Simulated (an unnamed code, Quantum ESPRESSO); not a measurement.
# The work function of Pt(110), 7 layers, level by level, part 4 of 6

How much energy does it take to lift an electron out of Pt(110), 7 layers, and how far do the settings matter?

Quantum ESPRESSO 7.5; plane-wave DFT, PBE, GBRV ultrasoft pseudopotentials; cross-check by the unnamed code with PAW datasets.

So far. Step 8 (Self-consistent run: open boundaries by the effective …): The upper level is 5.276 eV against 5.274 eV from the periodic run.

## 9. SCF with pw.x: revPBE, GBRV ultrasoft

The geometry stays; functional or pseudopotentials change.

Level of this step: plane-wave DFT, revPBE, GBRV ultrasoft pseudopotentials made under PBE (Quantum ESPRESSO 7.5). input_dft overrides the functional of the files.

The input, gbrv-revpbe.in:

```
&control
  prefix = 'gbrv-revpbe'
  outdir = './out'
  pseudo_dir = './pseudo'
  calculation = 'scf'
  tprnfor = .true.
/
&system
  ibrav = 0
  nat = 7
  ntyp = 1
  ecutwfc = 40
  ecutrho = 200
  input_dft = 'revpbe'
  occupations = 'smearing'
  smearing = 'mv'
  degauss = 0.02
/
&electrons
  conv_thr = 1e-07
  mixing_beta = 0.4
  electron_maxstep = 120
  mixing_mode = 'local-TF'
/
ATOMIC_SPECIES
  Pt  195.0840  pt_pbe_v1.4.uspp.F.UPF
CELL_PARAMETERS angstrom
  3.92000000000000 0.00000000000000 0.00000000000000
  0.00000000000000 2.77185858225127 0.00000000000000
  0.00000000000000 0.00000000000000 24.31557574675380
ATOMIC_POSITIONS crystal
  Pt  0.000000000000 0.000000000000 0.330140267500
  Pt  0.500000000000 0.500000000000 0.379885001800
  Pt  0.000000000000 0.000000000000 0.443002407000
  Pt  0.500000000000 0.500000000000 0.500000000000
  Pt  0.000000000000 0.000000000000 0.556997593000
  Pt  0.500000000000 0.500000000000 0.620114998200
  Pt  0.000000000000 0.000000000000 0.669859732500
K_POINTS automatic
  8 10 1 0 0 0
```

On the command line:

```bash
$ OMP_NUM_THREADS=1 mpirun -n 8 pw.x -nk 4 -in gbrv-revpbe.in > gbrv-revpbe.out
```

What it wrote:

```text
[banner, memory and clock lines left out]
Program PWSCF v.7.5 starts
[citation notice left out]

[...]
Message from routine setup:
[...]
bravais-lattice index     =            0
     lattice parameter (alat)  =       7.4077  a.u.
     unit-cell volume          =    1782.9464 (a.u.)^3
     number of atoms/cell      =            7
     number of atomic types    =            1
     number of electrons       =       112.00
     number of Kohn-Sham states=           67
     kinetic-energy cutoff     =      40.0000  Ry
     charge density cutoff     =     200.0000  Ry
     scf convergence threshold =      1.0E-07
     mixing beta               =       0.4000
     number of iterations used =            8  local-TF  mixing
     Exchange-correlation= REVPBE
                           (   1   4   4   4   0   0   0)

[...]
PseudoPot. # 1 for Pt read from file:
     ./pseudo/pt_pbe_v1.4.uspp.F.UPF
     Pseudo is Ultrasoft + core correction, Zval = 16.0
     Generated by new atomic code, or converted to UPF format
     Using radial grid of  985 points,  6 beta functions with:
                l(1) =   0
                l(2) =   0
                l(3) =   1
                l(4) =   1
                l(5) =   2
                l(6) =   2
     Q(r) pseudized with  8 coefficients,  rinner =    1.300   1.300   1.300
                                                       1.300   1.300

     atomic species   valence    mass     pseudopotential
     Pt               16.00   195.08400     Pt( 1.00)

      8 Sym. Ops., with inversion, found

[...]
number of k points=    30  Marzari-Vanderbilt smearing, width (Ry)=  0.0200
[...]
Dense  grid:    85213 G-vectors     FFT dimensions: (  36,  24, 216)

     Smooth grid:    60937 G-vectors     FFT dimensions: (  30,  24, 192)

     Initial potential from superposition of free atoms

     starting charge     108.4999, renormalised to     112.0000

     negative rho (up, down):  1.341E+00 0.000E+00
     Starting wfcs are   84 randomized atomic wfcs

     Self-consistent Calculation

     iteration #  1     ecut=    40.00 Ry     beta= 0.40
     Davidson diagonalization with overlap
     ethr =  1.00E-02,  avg # of iterations =  7.0

     negative rho (up, down):  1.270E+00 0.000E+00

     total energy              =   -1475.20561785 Ry
     estimated scf accuracy    <      18.26157604 Ry

     iteration #  2     ecut=    40.00 Ry     beta= 0.40
[...]
negative rho (up, down):  1.231E+00 0.000E+00

[...]
total energy              =   -1474.82522835 Ry
     estimated scf accuracy    <       2.62092574 Ry

     iteration #  3     ecut=    40.00 Ry     beta= 0.40
[...]
negative rho (up, down):  1.225E+00 0.000E+00

[...]
total energy              =   -1474.91556763 Ry
     estimated scf accuracy    <       0.28790329 Ry

     iteration #  4     ecut=    40.00 Ry     beta= 0.40
[...]
negative rho (up, down):  1.234E+00 0.000E+00

[...]
total energy              =   -1474.95943371 Ry
     estimated scf accuracy    <       0.01979997 Ry

     iteration #  5     ecut=    40.00 Ry     beta= 0.40
[...]
negative rho (up, down):  1.248E+00 0.000E+00

[...]
total energy              =   -1474.96012981 Ry
     estimated scf accuracy    <       0.00327746 Ry

     iteration #  6     ecut=    40.00 Ry     beta= 0.40
[...]
negative rho (up, down):  1.257E+00 0.000E+00

[...]
total energy              =   -1474.96017252 Ry
     estimated scf accuracy    <       0.00088478 Ry

[...]
iteration # 11     ecut=    40.00 Ry     beta= 0.40
[...]
negative rho (up, down):  1.246E+00 0.000E+00

[...]
total energy              =   -1474.95974349 Ry
     estimated scf accuracy    <       0.00000857 Ry

     iteration # 12     ecut=    40.00 Ry     beta= 0.40
[...]
negative rho (up, down):  1.246E+00 0.000E+00

[...]
total energy              =   -1474.95974446 Ry
     estimated scf accuracy    <       0.00000127 Ry

     iteration # 13     ecut=    40.00 Ry     beta= 0.40
[...]
negative rho (up, down):  1.246E+00 0.000E+00

[...]
total energy              =   -1474.95974463 Ry
     estimated scf accuracy    <       0.00000017 Ry

     iteration # 14     ecut=    40.00 Ry     beta= 0.40
[...]
negative rho (up, down):  1.246E+00 0.000E+00

[...]
End of self-consistent calculation

          k = 0.0000 0.0000 0.0000 (  7637 PWs)   bands (ev):

   -47.0198 -47.0105 -46.9503 -46.8991 -46.8650 -46.8186 -46.7947 -46.7877
   -46.7198 -46.7126 -46.6762 -46.6531 -46.6348 -46.6317 -46.5619 -46.2184
   -46.2184 -46.1942 -46.1942 -46.0084 -46.0074  -3.6115  -2.4512  -1.0607
    -0.6862  -0.2229  -0.1163   0.2737   0.3119   1.1114   1.4296   1.7621
     1.8589   2.0125   2.0241   2.4450   2.4476   2.4642   2.8198   2.9397
     3.0034   3.0094   3.3224   3.5343   3.8502   4.0903   4.0958   4.2891
     4.3984   4.4220   4.5636   4.6976   5.1667   5.2825   5.6014   5.6411
     5.7635   6.0991   6.2128   6.3982   7.5067   9.0489   9.8244  10.1309
    10.9521  11.1884  11.4628

          k = 0.0000 0.1414 0.0000 (  7601 PWs)   bands (ev):

   -47.0117 -47.0089 -46.9424 -46.8983 -46.8597 -46.8403 -46.8142 -46.7943
   -46.7422 -46.7401 -46.6663 -46.6621 -46.6589 -46.6279 -46.5611 -46.2413
   -46.2413 -46.1959 -46.1959 -46.0056 -46.0046  -3.3457  -2.2010  -0.8493
    -0.4493   0.0155   0.0255   0.4795   0.5697   1.1707   1.2845   1.5161
     1.7492   1.7893   1.8053   2.0839   2.4676   2.5285   2.6312   2.8652
     3.0966   3.1094   3.3713   3.7050   3.7711   3.9871   4.1394   4.3177
     4.3474   4.4677   4.7092   4.7972   5.0066   5.3574   5.4578   5.5794
     5.7981   5.9132   6.2260   6.3812   7.7199  10.0306  10.0571  10.3317
    11.1843  11.4105  13.0173

[...]
the Fermi energy is     5.9101 ev

!    total energy              =   -1474.95974457 Ry
     estimated scf accuracy    <       0.00000008 Ry
     smearing contrib. (-TS)   =      -0.00011715 Ry
     internal energy E=F+TS    =   -1474.95962742 Ry

     The total energy is F=E-TS. E is the sum of the following terms:
     one-electron contribution =  -11260.42400052 Ry
     hartree contribution      =    5664.74066119 Ry
     xc contribution           =    -398.47747621 Ry
     ewald contribution        =    4519.20118813 Ry

     convergence has been achieved in  14 iterations

     negative rho (up, down):  1.246E+00 0.000E+00

     Forces acting on atoms (cartesian axes, Ry/au):

     atom    1 type  1   force =     0.00000000    0.00000000   -0.00751513
     atom    2 type  1   force =     0.00000000    0.00000000    0.00009924
     atom    3 type  1   force =     0.00000000    0.00000000   -0.00556553
     atom    4 type  1   force =     0.00000000    0.00000000    0.00000000
     atom    5 type  1   force =     0.00000000    0.00000000    0.00556553
     atom    6 type  1   force =     0.00000000    0.00000000   -0.00009924
     atom    7 type  1   force =     0.00000000    0.00000000    0.00751513

     Total force =     0.013226     Total SCF correction =     0.002197
     SCF correction compared to forces is large: reduce conv_thr to get better values

[...]
```

Read from the output:

- free energy: -20067.8497 eV
- Fermi energy: 5.910 eV

## 10. Electrostatic potential

The input, gbrv-revpbe.pot.in:

```
&inputpp
  prefix = 'gbrv-revpbe'
  outdir = './out'
  filplot = 'gbrv-revpbe.pot.dat'
  plot_num = 11
/
```

On the command line:

```bash
$ OMP_NUM_THREADS=1 mpirun -n 8 pp.x -in gbrv-revpbe.pot.in > gbrv-revpbe.pot.out
```

This step gave:

| Property | Result |
| --- | --- |
| work function of the upper face | 5.132 eV |
| slope of the potential above | 1.46e-4 eV/Å |
| upper vacuum line continued to the top atoms, over the Fermi level | 5.131 eV |
| work function of the lower face | 5.132 eV |
| slope of the potential below | -1.11e-4 eV/Å |
| lower vacuum line continued to the bottom atoms, over the Fermi level | 5.131 eV |

The upper face goes from 5.274 eV (PBE, GBRV) to 5.132 eV, a change of -0.142 eV.

## 11. SCF with pw.x: LDA, PseudoDojo norm-conserving

Level of this step: plane-wave DFT, LDA, PseudoDojo norm-conserving pseudopotentials (Quantum ESPRESSO 7.5).

dojo-lda.in is the input of step 9 with these lines changed:

```diff
@@ -1,3 +1,3 @@
 &control
-  prefix = 'gbrv-revpbe'
+  prefix = 'dojo-lda'
   outdir = './out'
@@ -11,5 +11,4 @@
   ntyp = 1
-  ecutwfc = 40
-  ecutrho = 200
-  input_dft = 'revpbe'
+  ecutwfc = 76
+  ecutrho = 304
   occupations = 'smearing'
@@ -25,3 +24,3 @@
 ATOMIC_SPECIES
-  Pt  195.0840  pt_pbe_v1.4.uspp.F.UPF
+  Pt  195.0840  Pt.dojo-sr-lda-0.4.1-standard.upf
 CELL_PARAMETERS angstrom
```

On the command line:

```bash
$ OMP_NUM_THREADS=1 mpirun -n 8 pw.x -nk 4 -in dojo-lda.in > dojo-lda.out
```

What it wrote:

```text
[banner, memory and clock lines left out]
Program PWSCF v.7.5 starts
[citation notice left out]

[...]
Message from routine setup:
[...]
bravais-lattice index     =            0
     lattice parameter (alat)  =       7.4077  a.u.
     unit-cell volume          =    1782.9464 (a.u.)^3
     number of atoms/cell      =            7
     number of atomic types    =            1
     number of electrons       =       126.00
     number of Kohn-Sham states=           76
     kinetic-energy cutoff     =      76.0000  Ry
     charge density cutoff     =     304.0000  Ry
     scf convergence threshold =      1.0E-07
     mixing beta               =       0.4000
     number of iterations used =            8  local-TF  mixing
     Exchange-correlation= SLA  PW   NOGX NOGC
                           (   1   4   0   0   0   0   0)

[...]
PseudoPot. # 1 for Pt read from file:
     ./pseudo/Pt.dojo-sr-lda-0.4.1-standard.upf
     Pseudo is Norm-conserving + core correction, Zval = 18.0
     Generated using ONCVPSP code by D. R. Hamann
     Using radial grid of 1340 points,  8 beta functions with:
                l(1) =   0
                l(2) =   0
                l(3) =   1
                l(4) =   1
                l(5) =   2
                l(6) =   2
                l(7) =   3
                l(8) =   3

     atomic species   valence    mass     pseudopotential
     Pt               18.00   195.08400     Pt( 1.00)

      8 Sym. Ops., with inversion, found

[...]
number of k points=    30  Marzari-Vanderbilt smearing, width (Ry)=  0.0200
[...]
Dense  grid:   159735 G-vectors     FFT dimensions: (  45,  30, 256)

     Initial potential from superposition of free atoms

     starting charge     125.9992, renormalised to     126.0000

     negative rho (up, down):  1.121E-04 0.000E+00
     Starting wfcs are   70 randomized atomic wfcs +    6 random wfcs

     Self-consistent Calculation

     iteration #  1     ecut=    76.00 Ry     beta= 0.40
     Davidson diagonalization with overlap
     ethr =  1.00E-02,  avg # of iterations =  7.3

     Threshold (ethr) on eigenvalues was too large:
     Diagonalizing with lowered threshold

     Davidson diagonalization with overlap
     ethr =  6.95E-04,  avg # of iterations =  1.9

     negative rho (up, down):  1.939E-03 0.000E+00

     total energy              =   -1829.39033136 Ry
     estimated scf accuracy    <       0.89915526 Ry

     iteration #  2     ecut=    76.00 Ry     beta= 0.40
[...]
negative rho (up, down):  2.671E-03 0.000E+00

[...]
total energy              =   -1829.36519275 Ry
     estimated scf accuracy    <       0.21980231 Ry

     iteration #  3     ecut=    76.00 Ry     beta= 0.40
[...]
negative rho (up, down):  2.495E-03 0.000E+00

[...]
total energy              =   -1829.35055764 Ry
     estimated scf accuracy    <       0.05628733 Ry

     iteration #  4     ecut=    76.00 Ry     beta= 0.40
[...]
negative rho (up, down):  1.703E-03 0.000E+00

[...]
total energy              =   -1829.35851941 Ry
     estimated scf accuracy    <       0.00541290 Ry

     iteration #  5     ecut=    76.00 Ry     beta= 0.40
[...]
negative rho (up, down):  8.714E-04 0.000E+00

[...]
total energy              =   -1829.35858910 Ry
     estimated scf accuracy    <       0.00045235 Ry

     iteration #  6     ecut=    76.00 Ry     beta= 0.40
[...]
negative rho (up, down):  5.874E-04 0.000E+00

[...]
total energy              =   -1829.35863809 Ry
     estimated scf accuracy    <       0.00005499 Ry

     iteration #  7     ecut=    76.00 Ry     beta= 0.40
[...]
negative rho (up, down):  2.213E-04 0.000E+00

[...]
total energy              =   -1829.35863672 Ry
     estimated scf accuracy    <       0.00000330 Ry

     iteration #  8     ecut=    76.00 Ry     beta= 0.40
[...]
negative rho (up, down):  2.678E-05 0.000E+00

[...]
total energy              =   -1829.35863560 Ry
     estimated scf accuracy    <       0.00000122 Ry

     iteration #  9     ecut=    76.00 Ry     beta= 0.40
[...]
total energy              =   -1829.35863547 Ry
     estimated scf accuracy    <       0.00000037 Ry

     iteration # 10     ecut=    76.00 Ry     beta= 0.40
[...]
End of self-consistent calculation

          k = 0.0000 0.0000 0.0000 ( 19985 PWs)   bands (ev):

   -92.9136 -92.9068 -92.7952 -92.7952 -92.7352 -92.2212 -92.2212 -47.0704
   -47.0549 -47.0027 -46.9433 -46.9197 -46.8656 -46.8441 -46.8348 -46.7740
   -46.7649 -46.7294 -46.7019 -46.6863 -46.6848 -46.6140 -46.2869 -46.2868
   -46.2597 -46.2597 -46.0754 -46.0742  -3.7925  -2.6338  -1.2370  -0.7964
    -0.3364  -0.2273   0.1299   0.1964   1.0054   1.3197   1.6491   1.7534
     1.9068   1.9078   2.3387   2.3435   2.3528   2.7085   2.8405   2.9076
     2.9119   3.2149   3.4622   3.7729   4.0089   4.0150   4.2128   4.3045
     4.3527   4.4897   4.6313   5.0769   5.2253   5.5135   5.5627   5.7117
     5.9920   6.1273   6.3168   7.3912   8.9134   9.8390  11.0157  11.3299
    11.7031  11.8237  13.2693  13.3631

          k = 0.0000 0.1414 0.0000 ( 20009 PWs)   bands (ev):

   -92.9124 -92.9057 -92.7942 -92.7942 -92.7343 -92.2202 -92.2202 -47.0594
   -47.0563 -46.9946 -46.9427 -46.9144 -46.8874 -46.8610 -46.8437 -46.7964
   -46.7936 -46.7189 -46.7142 -46.7078 -46.6807 -46.6132 -46.3099 -46.3098
   -46.2616 -46.2616 -46.0725 -46.0715  -3.5272  -2.3832  -1.0226  -0.5568
    -0.0959  -0.0845   0.3398   0.4578   1.0604   1.1713   1.4025   1.6401
     1.6894   1.6908   1.9761   2.3560   2.4264   2.5267   2.7688   2.9977
     3.0078   3.2707   3.6262   3.6892   3.8926   4.0649   4.2354   4.2726
     4.3944   4.6143   4.7333   4.9343   5.2807   5.3872   5.5239   5.7095
     5.8324   6.1163   6.2986   7.6019   9.9282  10.0646  11.2373  11.8194
    11.9279  12.0467  13.3772  13.5626

[...]
the Fermi energy is     5.8327 ev

!    total energy              =   -1829.35863560 Ry
     estimated scf accuracy    <       0.00000005 Ry
     smearing contrib. (-TS)   =      -0.00047745 Ry
     internal energy E=F+TS    =   -1829.35815815 Ry

     The total energy is F=E-TS. E is the sum of the following terms:
     one-electron contribution =  -14448.56258316 Ry
     hartree contribution      =    7230.33122310 Ry
     xc contribution           =    -330.74080181 Ry
     ewald contribution        =    5719.61400372 Ry

     convergence has been achieved in  10 iterations

     Forces acting on atoms (cartesian axes, Ry/au):

     atom    1 type  1   force =     0.00000000    0.00000000    0.03654296
     atom    2 type  1   force =     0.00000000    0.00000000    0.00264451
     atom    3 type  1   force =     0.00000000    0.00000000   -0.00361036
     atom    4 type  1   force =     0.00000000    0.00000000    0.00000000
     atom    5 type  1   force =     0.00000000    0.00000000    0.00361036
     atom    6 type  1   force =     0.00000000    0.00000000   -0.00264451
     atom    7 type  1   force =     0.00000000    0.00000000   -0.03654296

     Total force =     0.052066     Total SCF correction =     0.000935

[...]
```

Numbers from this step:

```
free energy  : -24889.6922 eV
Fermi energy : 5.833 eV
```

## 12. Electrostatic potential

The input, dojo-lda.pot.in:

```
&inputpp
  prefix = 'dojo-lda'
  outdir = './out'
  filplot = 'dojo-lda.pot.dat'
  plot_num = 11
/
```

On the command line:

```bash
$ OMP_NUM_THREADS=1 mpirun -n 8 pp.x -in dojo-lda.pot.in > dojo-lda.pot.out
```

Read from the output:

```
work function of the upper face                                       : 5.655 eV
slope of the potential above                                          : 5.77e-5 eV/Å
upper vacuum line continued to the top atoms, over the Fermi level    : 5.654 eV
work function of the lower face                                       : 5.655 eV
slope of the potential below                                          : -4.28e-5 eV/Å
lower vacuum line continued to the bottom atoms, over the Fermi level : 5.654 eV
```

The upper face goes from 5.274 eV (PBE, GBRV) to 5.655 eV, a change of +0.381 eV.

(Continued in part 5 of 6.)

[Logs are printed without paths, hosts, clocks, repeated set-up lines and the standing remarks that a program may print on its own settings, such as how far it seeks lower states.]

[Hosts, paths, dates, database ids (printed as entryN), source tags and the programs' standing remarks are cut or masked in the printed files.]

[Maps of the electrostatic potential energy from the unnamed code leave out the sawtooth potential of an applied field or a dipole correction, so their vacuum need not be flat; planar profiles and work functions include it.]
